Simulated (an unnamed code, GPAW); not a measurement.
# Cutoff, mesh and smearing for a 10-layer slab of Al(110)

How do cutoff, mesh, smearing and the dipole layer change the work function of a 10-layer slab of Al(110)?

Calculated with GPAW 26.7.0 and the unnamed code; unnamed-code plane waves; slab in vacuum with a dipole correction, relaxation, in the first sound run; inputs show where later runs differ.

## 1. Starting point

The cell holds 10 atoms: 10 Al. Its edges and angles: a = 4.050 Å, b = 2.864 Å, c = 28.887 Å, α = 90.0°, β = 90.0°, γ = 90.0°. Vacuum lies along c.

## 2. Relaxing the atoms

Forces are removed first; all later runs use this geometry. The lowest 5 atoms are held at bulk positions and keep their forces.

input.yaml

```yaml
crystal:
  lattice:
    - [4.05, 0.0, 0.0]
    - [0.0, 2.8637824638, 0.0]
    - [0.0, 0.0, 28.8870210871]
  atoms:
    - { symbol: Al, position: [0.5, 0.5, 0.2769409825] }
    - { symbol: Al, position: [0.0, 0.0, 0.326509653] }
    - { symbol: Al, position: [0.5, 0.5, 0.3760783236] }
    - { symbol: Al, position: [0.0, 0.0, 0.4256469942] }
    - { symbol: Al, position: [0.5, 0.5, 0.4752156647] }
    - { symbol: Al, position: [0.0, 0.0, 0.5247843353] }
    - { symbol: Al, position: [0.5, 0.5, 0.5743530058] }
    - { symbol: Al, position: [0.0, 0.0, 0.6239216764] }
    - { symbol: Al, position: [0.5, 0.5, 0.673490347] }
    - { symbol: Al, position: [0.0, 0.0, 0.7230590175] }
kpoints:
  mp_grid: { grid: [8, 11, 1] }
hamiltonian:
  xc: pbe
scf:
  occupations: { method: fermi_dirac, width: 0.1 }
efield:
  axis: 3
  dipole_correction: true
  ramp_width: 0.05
relax:
  f_tol: 0.02
  max_steps: 60
  constraints: [{ sites: [0, 1, 2, 3, 4] }]
output:
  write_potential: true
  write_density: true
  volumetric_format: npy
```

Run with:

```
$ dft run input.yaml --threads 4 --pin off --max-ram 8192MiB --backend cpu --events-out ev --progress --plain --runs-dir out
```

Numbers of over 12 decimals in the logs are rounded to 6 here.

Log:

```text
Engine: dft, aarch64-unknown-linux-gnu
Pseudopotentials: kind: paw
Pseudopotential: Al, paw, valence charge 3, recommended cutoff 420 eV (normal), Al.paw
Functional definition: PBE
  parameter kappa = 0.804
  parameter beta = 0.066725
  exchange = pbe_x(kappa = kappa, mu = beta*pi^2/3)
  correlation = pbe_c(beta = beta)
Crystal: 10 atoms, lattice volume = 335.041 Å³
Basis set: ecut = 420 eV, 6553 PW (Γ), exchange–correlation on 60×40×400 points (8 copies of the dense FFT grid, shifted against one another)
Bands: 25, of which v1, the nominal top of the filled ones, is band 15 counted from 1 (14 counted from 0)
Symmetry: 4 space group operations
k-points: 30 of 88
Non-local potential: Al, projectors of the file, l = 0: 2, l = 1: 2, l = 2: 1
PAW form: soft (Blöchl's): semilocal exchange-correlation on the pseudo side does not see the compensation charge
PAW one-centre angular grid: Al, 110 points (default); XC on 64 Gauss nodes
Initial density: superposition of atomic densities (neutral atoms: chi_scale 0, normalization atom), corrected by the library's trained network
Initial wavefunctions: pseudopotential atomic-orbital guess
Functional: x = pbe(κ = 0.804, μ = 0.219515), c = pbe(β = 0.066725)
SCF iter   1: F=—  HF=-5373.634621 eV  |F-HF|=—  |Δ(HF+E_count)|=         —  Δρ=1.08e-3  dr2=9.58e-3  ethr=1.77e-3  p=0.000 e·Å  D=6.11e-15 V/Å  ΔV_dip=-0.00 eV  dr2_dipole=3.91e-6  V_vac-E_F(+/−)=4.00/4.00 eV  ⟨swp⟩=10.3  Hψ=5200  notcnv=0  defer=4
efield: sawtooth ramp at fractional position 0.9750 (placed from the atoms, in the widest stretch of the axis that holds none; the zero of the levels goes with the place), width 0.0500; the density the first Hamiltonian is built on has a dipole p = 0.000 e·Å; the dipole correction subtracts the counter field D = 6.11e-15 V/Å, which shifts the + side's vacuum level by -0.00 eV against the − side's; the planar-averaged density in the ramp window peaks in size at 2.3e-5 e/Å³
preconditioner: auto → LDOS  [metal: Δε(μ)=0.028 eV  Ē_g=6.449 eV  σ=0.100 eV  W_gap=0.07  n_scr=34 (ndim 8)  ℏωp=11.1 eV  f_vac=0.405  D(μ)=4.52/eV (n_scr^D=16)  β→1.0]
SCF iter   2: F=—  HF=-5373.636008 eV  |F-HF|=—  |Δ(HF+E_count)|=   1.39e-3  Δρ=2.51e-4  dr2=4.13e-4  ethr=3.19e-5  p=-0.000 e·Å  D=-5.20e-5 V/Å  ΔV_dip=0.00 eV  dr2_dipole=4.03e-6  V_vac-E_F(+/−)=4.06/4.06 eV  ⟨swp⟩=2.6  Hψ=1583  notcnv=0  defer=14
SCF iter   3: F=—  HF=-5373.636129 eV  |F-HF|=—  |Δ(HF+E_count)|=   1.21e-4  Δρ=7.11e-5  dr2=5.39e-5  ethr=1.38e-6  p=-0.000 e·Å  D=-7.63e-6 V/Å  ΔV_dip=0.00 eV  dr2_dipole=3.90e-8  V_vac-E_F(+/−)=4.07/4.07 eV  ⟨swp⟩=2.4  Hψ=1231  notcnv=0  defer=14
iter 4 did not close the SCF: its close was put off for the readings that it lacked (scf_convergence_deferred on its scf_iter line)
SCF iter   4: F=-5373.636133 eV  HF=-5373.636132 eV  |F-HF|=9.25e-7  |Δ(HF+E_count)|=   3.08e-6  Δρ=1.60e-5  dr2=1.44e-6  ethr=1.80e-7  p=0.000 e·Å  D=8.15e-7 V/Å  ΔV_dip=-0.00 eV  dr2_dipole=1.78e-8  V_vac-E_F(+/−)=4.06/4.06 eV  ⟨swp⟩=2.4  Hψ=1140  notcnv=0  defer=14
iter 5 did not close the SCF: its close was put off for the readings that it lacked (scf_convergence_deferred on its scf_iter line)
SCF iter   5: F=-5373.636134 eV  HF=-5373.636134 eV  |F-HF|=1.31e-7  |Δ(HF+E_count)|=   1.19e-6  Δρ=4.61e-6  dr2=1.31e-7  ethr=4.81e-9  p=-0.000 e·Å  D=-9.09e-7 V/Å  ΔV_dip=0.00 eV  dr2_dipole=1.04e-9  V_vac-E_F(+/−)=4.06/4.06 eV  ⟨swp⟩=2.3  Hψ=1261  notcnv=0  defer=14
SCF iter   6: F=-5373.636134 eV  HF=-5373.636134 eV  |F-HF|=2.97e-9  |Δ(HF+E_count)|=   1.72e-7  Δρ=1.07e-6  dr2=1.25e-8  ethr=4.37e-10  p=0.000 e·Å  D=1.02e-7 V/Å  ΔV_dip=-0.00 eV  dr2_dipole=8.87e-11  V_vac-E_F(+/−)=4.06/4.06 eV  ⟨swp⟩=8.3  Hψ=5423  notcnv=0
SCF 1 converged in 6 iterations: F = -5373.636134 eV  dr2 = 1.25e-8
  greatest PAW one-centre occupation: 0.486 electrons in one spin orbital (limit 2), on the Al atom at site 9 (counted from 0), in its partial waves of l = 0
relax step   1: F+E_penalty+E_count = -5373.63613371 eV  Δ(F+E_penalty+E_count) = +0.000e0 eV  max|allowed force component| = 2.349e-1 eV/Å  Δτ_max = 0.0000 Å  (6 SCF iters, dr2 threshold 1.00e-5 eV, accepted)
Initial density: handed on by an earlier stage of this run
Initial wavefunctions: those handed on with the density
iter 1 solved again at ethr=1.74e-4 eV; its pass at ethr=3.10e-3 eV (dr2=5.21e-2 eV) is discarded
SCF iter   1: F=—  HF=-5373.656415 eV  |F-HF|=—  |Δ(HF+E_count)|=         —  Δρ=1.19e-3  dr2=7.34e-2  ethr=1.74e-4  p=0.000 e·Å  D=1.02e-7 V/Å  ΔV_dip=-0.00 eV  dr2_dipole=2.07e-2  V_vac-E_F(+/−)=4.08/4.08 eV  ⟨swp⟩=1.7  Hψ=3223  notcnv=0  defer=16
efield: sawtooth ramp at fractional position 0.9750 (handed on by an earlier solve), width 0.0500; the density the first Hamiltonian is built on has a dipole p = 0.000 e·Å; the dipole correction subtracts the counter field D = 1.02e-7 V/Å, which shifts the + side's vacuum level by -0.00 eV against the − side's; the planar-averaged density in the ramp window peaks in size at 1.9e-7 e/Å³
eigensolver tolerance schedule calibrated: the retry pair's looser diagonalisation under-reported the residual by θ = 0.29 (0.23/decade); ethr = c·dr2/N_el runs at the constant in force after the calibration composes with the one it found (an armed cap, an earlier calibration), c = 1.9e-2
preconditioner: auto → LDOS  [metal: Δε(μ)=0.026 eV  Ē_g=6.471 eV  σ=0.100 eV  W_gap=0.07  n_scr=34 (ndim 8)  ℏωp=11.1 eV  f_vac=0.407  D(μ)=4.33/eV (n_scr^D=14)  β→1.0]
SCF iter   2: F=—  HF=-5373.651362 eV  |F-HF|=—  |Δ(HF+E_count)|=   5.05e-3  Δρ=4.90e-4  dr2=2.24e-3  ethr=4.56e-5  p=0.001 e·Å  D=3.74e-4 V/Å  ΔV_dip=-0.01 eV  dr2_dipole=2.03e-7  V_vac-E_F(+/−)=4.05/4.06 eV  ⟨swp⟩=2.8  Hψ=1354  notcnv=0  defer=16
SCF iter   3: F=—  HF=-5373.651660 eV  |F-HF|=—  |Δ(HF+E_count)|=   2.98e-4  Δρ=1.05e-4  dr2=3.45e-4  ethr=1.39e-6  p=-0.001 e·Å  D=-2.78e-4 V/Å  ΔV_dip=0.01 eV  dr2_dipole=5.39e-5  V_vac-E_F(+/−)=4.07/4.06 eV  ⟨swp⟩=2.3  Hψ=1296  notcnv=0  defer=16
SCF iter   4: F=—  HF=-5373.651639 eV  |F-HF|=—  |Δ(HF+E_count)|=   2.12e-5  Δρ=2.46e-5  dr2=2.10e-5  ethr=2.14e-7  p=-0.000 e·Å  D=-1.99e-4 V/Å  ΔV_dip=0.01 eV  dr2_dipole=4.49e-6  V_vac-E_F(+/−)=4.07/4.06 eV  ⟨swp⟩=2.5  Hψ=1257  notcnv=0  defer=16
SCF iter   5: F=-5373.651638 eV  HF=-5373.651638 eV  |F-HF|=3.64e-7  |Δ(HF+E_count)|=   1.93e-7  Δρ=6.17e-6  dr2=6.24e-7  ethr=2.14e-9  p=-0.000 e·Å  D=-2.03e-4 V/Å  ΔV_dip=0.01 eV  dr2_dipole=1.11e-7  V_vac-E_F(+/−)=4.07/4.06 eV  ⟨swp⟩=12.1  Hψ=5974  notcnv=0
SCF 2 converged in 5 iterations: F = -5373.651638 eV  dr2 = 6.24e-7
  greatest PAW one-centre occupation: 0.486 electrons in one spin orbital (limit 2), on the Al atom at site 0 (counted from 0), in its partial waves of l = 0
relax step   2: F+E_penalty+E_count = -5373.65163798 eV  Δ(F+E_penalty+E_count) = -1.550e-2 eV  max|allowed force component| = 6.271e-2 eV/Å  Δτ_max = 0.1018 Å  (5 SCF iters, dr2 threshold 3.45e-6 eV, accepted)
SCF iter   1: F=—  HF=-5373.652376 eV  |F-HF|=—  |Δ(HF+E_count)|=         —  Δρ=2.55e-4  dr2=1.87e-3  ethr=7.13e-5  p=-0.000 e·Å  D=-2.03e-4 V/Å  ΔV_dip=0.01 eV  dr2_dipole=4.31e-5  V_vac-E_F(+/−)=4.06/4.06 eV  ⟨swp⟩=2.3  Hψ=1878  notcnv=0  defer=17
efield: sawtooth ramp at fractional position 0.9750 (handed on by an earlier solve), width 0.0500; the density the first Hamiltonian is built on has a dipole p = -0.000 e·Å; the dipole correction subtracts the counter field D = -2.03e-4 V/Å, which shifts the + side's vacuum level by +0.01 eV against the − side's; the planar-averaged density in the ramp window peaks in size at 2.7e-7 e/Å³
preconditioner: auto → LDOS  [metal: Δε(μ)=0.016 eV  Ē_g=6.464 eV  σ=0.100 eV  W_gap=0.04  n_scr=34 (ndim 8)  ℏωp=11.1 eV  f_vac=0.406  D(μ)=4.40/eV (n_scr^D=14)  β→1.0]
SCF iter   2: F=—  HF=-5373.652134 eV  |F-HF|=—  |Δ(HF+E_count)|=   2.43e-4  Δρ=1.04e-4  dr2=8.42e-5  ethr=6.23e-6  p=-0.000 e·Å  D=-1.93e-4 V/Å  ΔV_dip=0.01 eV  dr2_dipole=4.07e-7  V_vac-E_F(+/−)=4.06/4.06 eV  ⟨swp⟩=2.1  Hψ=1212  notcnv=0  defer=17
SCF iter   3: F=—  HF=-5373.652470 eV  |F-HF|=—  |Δ(HF+E_count)|=   3.36e-4  Δρ=2.01e-5  dr2=7.62e-6  ethr=2.81e-7  p=-0.000 e·Å  D=-1.56e-4 V/Å  ΔV_dip=0.00 eV  dr2_dipole=8.40e-12  V_vac-E_F(+/−)=4.06/4.06 eV  ⟨swp⟩=2.2  Hψ=1220  notcnv=0  defer=17
SCF iter   4: F=—  HF=-5373.652470 eV  |F-HF|=—  |Δ(HF+E_count)|=   3.26e-7  Δρ=4.89e-6  dr2=4.42e-7  ethr=2.54e-8  p=-0.000 e·Å  D=-1.38e-4 V/Å  ΔV_dip=0.00 eV  dr2_dipole=5.77e-10  V_vac-E_F(+/−)=4.06/4.06 eV  ⟨swp⟩=1.8  Hψ=1002  notcnv=0  defer=17
SCF iter   5: F=-5373.652470 eV  HF=-5373.652470 eV  |F-HF|=8.99e-9  |Δ(HF+E_count)|=   4.71e-8  Δρ=1.18e-6  dr2=1.06e-8  ethr=3.33e-10  p=-0.000 e·Å  D=-1.24e-4 V/Å  ΔV_dip=0.00 eV  dr2_dipole=4.75e-10  V_vac-E_F(+/−)=4.06/4.06 eV  ⟨swp⟩=10.8  Hψ=5328  notcnv=0
SCF 3 converged in 5 iterations: F = -5373.652470 eV  dr2 = 1.06e-8
relax step   3: F+E_penalty+E_count = -5373.65246967 eV  Δ(F+E_penalty+E_count) = -8.317e-4 eV  max|allowed force component| = 3.507e-3 eV/Å  Δτ_max = 0.0143 Å  (5 SCF iters, accepted)
NSCF: frozen V_eff on 30 k-points
the band table was solved once a step of the walk had ended and its energy, with any forces and stress, was formed, with the checks that follow a solve (5852 applications of the Hamiltonian). They found nothing against the state; the energy, forces and stress were not computed again (output.eigenvalues in the input reference)
WARN: The output density's exchange-correlation potential varies sharply where the density is thin. Do not read a vacuum level from v_tot or v_xc, or from such a field of the output density. On a cell that repeats whose density bears no net charge and no dipole along the vacuum's axis use v_es (v_loc + v_h of the components); under efield.dipole_correction with no amplitude use v_es + v_field, which holds any externa [...]
SCF converged after 5 iterations
Free energy (F): -5373.652470 eV
Harris-Foulkes:  -5373.652470 eV  (|F-HF|=8.99e-9)
Internal energy: -5373.509031 eV  (E = F + TS)
E sigma→0 (E₀):  -5373.580750 eV
Entropy (-TS):   -0.143439 eV (-14.344 meV/atom)
Fermi energy:    1.902725 eV
Dipole field:    D = -0.000101 V/Å  (p = -0.000187 e·Å, saw-weighted, corrected)
Work function:   Φ+ = 4.0619 eV   Φ− = 4.0590 eV
Levels:          The Fermi level and band energies are counted from a zero that moves with the ramp; work functions are not
--- Per-component energies (eV) ---
  E_band       = -69.654863
  E_kinetic    = 220.435094
  E_local      = -8475.612737  (includes V_loc(G=0)·N_el)
  E_nonlocal   = 104.092616
  E_hartree    = 4200.823570
  E_xc         = -393.048520
  E_vxc        = -283.793026  (∫ρ·V_xc dr)
  E_paw        = -4673.115741  (= ΣΔE_a)
  E_vpaw       = -36.422122  (= ΣTr[D̂ρ^β])
  E_aug_tail   = -0.000022  (compensation charges beyond the density's cutoff)
  E_efield     = 0.000000  (sawtooth field / dipole correction)
  E_vefield    = -0.000019  (∫n·V_field dr)
  E_ewald      = 3642.916708
  E_smearing   = -0.143439  (= −TS)
  E_closure    = 0.000000  (closes the sum)
  Σ components = -5373.652470   (vs F -5373.652470, Δ=0.00e0)
--- Forces (eV/Å), atoms counted from 1 ---
  atom   1  Al     0.00000000     0.00000000     0.24541036
  atom   2  Al    -0.00000000     0.00000000    -0.12057884
  atom   3  Al     0.00000000     0.00000000     0.03862655
  atom   4  Al    -0.00000000     0.00000000    -0.13077982
  atom   5  Al    -0.00000000     0.00000000    -0.03109427
  atom   6  Al    -0.00000000     0.00000000    -0.00350746
  atom   7  Al     0.00000000     0.00000000     0.00235724
  atom   8  Al    -0.00000000     0.00000000    -0.00227958
  atom   9  Al     0.00000000     0.00000000     0.00284416
  atom  10  Al    -0.00000000     0.00000000    -0.00098478
  max |Σ_I F_I| component: 1.36e-5 eV/Å
--- Band table (eV; the first three rows and the last of 30) ---
  k-point 0: bands = [... 11 lower, 0.4679, 0.9537, 1.3467, 1.4043, 1.7751, 2.6675, 2.9771, 3.2563, ... 6 higher]
  k-point 1: bands = [... 11 lower, 0.6112, 1.0962, 1.4832, 1.5277, 1.9141, 2.8042, 3.1075, 3.3465, ... 6 higher]
  k-point 2: bands = [... 11 lower, 1.0219, 1.5007, 1.8051, 1.8929, 2.2936, 2.5226, 3.2142, 3.2660, ... 6 higher]
  k-point 29: bands = [... 11 lower, -0.9199, -0.3839, -0.3503, 0.2804, 0.3177, 0.7005, 0.7323, 1.7606, ... 6 higher]
--- Relaxed structure (3 steps of the walk, 3 accepted, 0 SCFs on fresh bases) ---
  F+E_penalty+E_count = -5373.65246967 eV   max|allowed force component| = 3.507e-3 eV/Å
  atoms:
    - { symbol: Al, position: [0.500000, 0.500000, 0.2769409825] }
    - { symbol: Al, position: [0.0, 0.0, 0.326509653] }
    - { symbol: Al, position: [0.500000, 0.500000, 0.3760783236] }
    - { symbol: Al, position: [0.0, 0.0, 0.425647] }
    - { symbol: Al, position: [0.500000, 0.500000, 0.4752156647] }
    - { symbol: Al, position: [6.460139187915962e-19, 0.0, 0.525328] }
    - { symbol: Al, position: [0.500000, 0.500000, 0.575457] }
    - { symbol: Al, position: [-9.85009681016732e-19, 0.0, 0.623092] }
    - { symbol: Al, position: [0.500000, 0.500000, 0.673898] }
    - { symbol: Al, position: [-4.09519785585805e-18, 0.0, 0.719611] }
```

Wall time 18 s (4 threads of Arm Neoverse V1, shared host); peak memory 0.68 GiB.

Step by step:

```csv
step,energy less that of the first step (eV),largest force component (eV/Å)
1,0.0000,0.2349
2,-0.0155,0.0627
3,-0.0163,0.0035
```

The run keeps the 4 symmetry operations that it works with, so distortions that break them were not tested.

The atoms that moved most (Å):

```csv
atom,dx,dy,dz,length
Al10,0.000,0.000,-0.100,0.100
Al7,0.000,0.000,0.032,0.032
Al8,0.000,0.000,-0.024,0.024
Al6,0.000,0.000,0.016,0.016
Al9,0.000,0.000,0.012,0.012
```

Numbers from this step:

```
free energy             : -5373.6525 eV
smearing term TS        : 0.1434 eV
symmetry operations     : 4
upper work function     : 4.062 eV
lower work function     : 4.059 eV
dipole along the normal : -1.87e-4 e·Å
dipole field            : -1.01e-4 V/Å
vacuum level above      : 5.965 eV
vacuum level below      : 5.962 eV
```

The electrostatic potential energy of an electron (with the applied field's), less the Fermi level, planar mean oscillates, so the rows of the table below give means over windows of 1.44 Å about each position, cut where the curve ends. Its maxima inside the range that stand out by 2 % of the span (Å: eV): 9.4: -4.11, 10.8: -4.12, 12.3: -4.12, 13.7: -4.12, 15.2: -4.11, 16.6: -4.20, 18.1: -4.15, 19.4: -4.23. Its minima: 8.7: -5.08, 10.1: -5.12, 11.6: -5.11, 13.0: -5.14, 14.4: -5.04, 15.9: -5.02, 17.3: -5.56, 18.8: -4.84, 20.1: -5.93.

Electrostatic potential energy of an electron (with the applied field's), less the Fermi level, planar mean against z; means over each step:

```csv
z (Å),"electrostatic potential energy of an electron (with the applied field's), less the Fermi level, planar mean (eV)"
0.72,4.06
2.16,4.06
3.60,4.06
5.04,4.02
6.48,2.81
7.92,-3.30
9.36,-4.58
10.80,-4.59
12.24,-4.59
13.68,-4.58
15.12,-4.54
16.56,-4.69
18.00,-4.66
19.44,-4.79
20.88,-3.54
22.32,2.84
23.76,4.02
25.20,4.06
26.64,4.06
28.08,4.06
```

The valence density, planar mean oscillates, so the rows of the table below give means over windows of 1.44 Å about each position, cut where the curve ends. Its maxima inside the range that stand out by 2 % of the span (Å: e/Å³): 8.8: 0.188, 10.1: 0.190, 11.6: 0.191, 13.0: 0.191, 14.4: 0.189, 15.9: 0.190, 17.3: 0.195, 18.8: 0.190, 20.1: 0.197. Its minima: 9.4: 0.172, 10.8: 0.172, 12.3: 0.172, 13.7: 0.171, 15.2: 0.169, 16.6: 0.174, 18.1: 0.173, 19.4: 0.177.

Table of valence density, planar mean by z; means over each step:

z (Å), valence density, planar mean (e/Å³) and a bar:
```
     2.16      0.000 
     3.60      0.000 
     5.04      0.001 
     6.48      0.032 #####
     7.92      0.137 ######################
     9.36      0.180 #############################
    10.80      0.181 #############################
    12.24      0.181 #############################
    13.68      0.180 #############################
    15.12      0.179 #############################
    16.56      0.183 ##############################
    18.00      0.182 #############################
    19.44      0.185 ##############################
    20.88      0.143 #######################
    22.32      0.031 #####
    23.76      0.001 
    25.20      0.000 
    26.64      0.000
```

The relaxation lowered the energy of the cell by 0.0163 eV.

(Part 1 of 3 ends here.)

[Logs are printed without paths, hosts, clocks, repeated set-up lines and the standing remarks that a program may print on its own settings, such as how far it seeks lower states.]

[Hosts, paths, dates, database ids (printed as entryN), source tags and the programs' standing remarks are cut or masked in the printed files.]
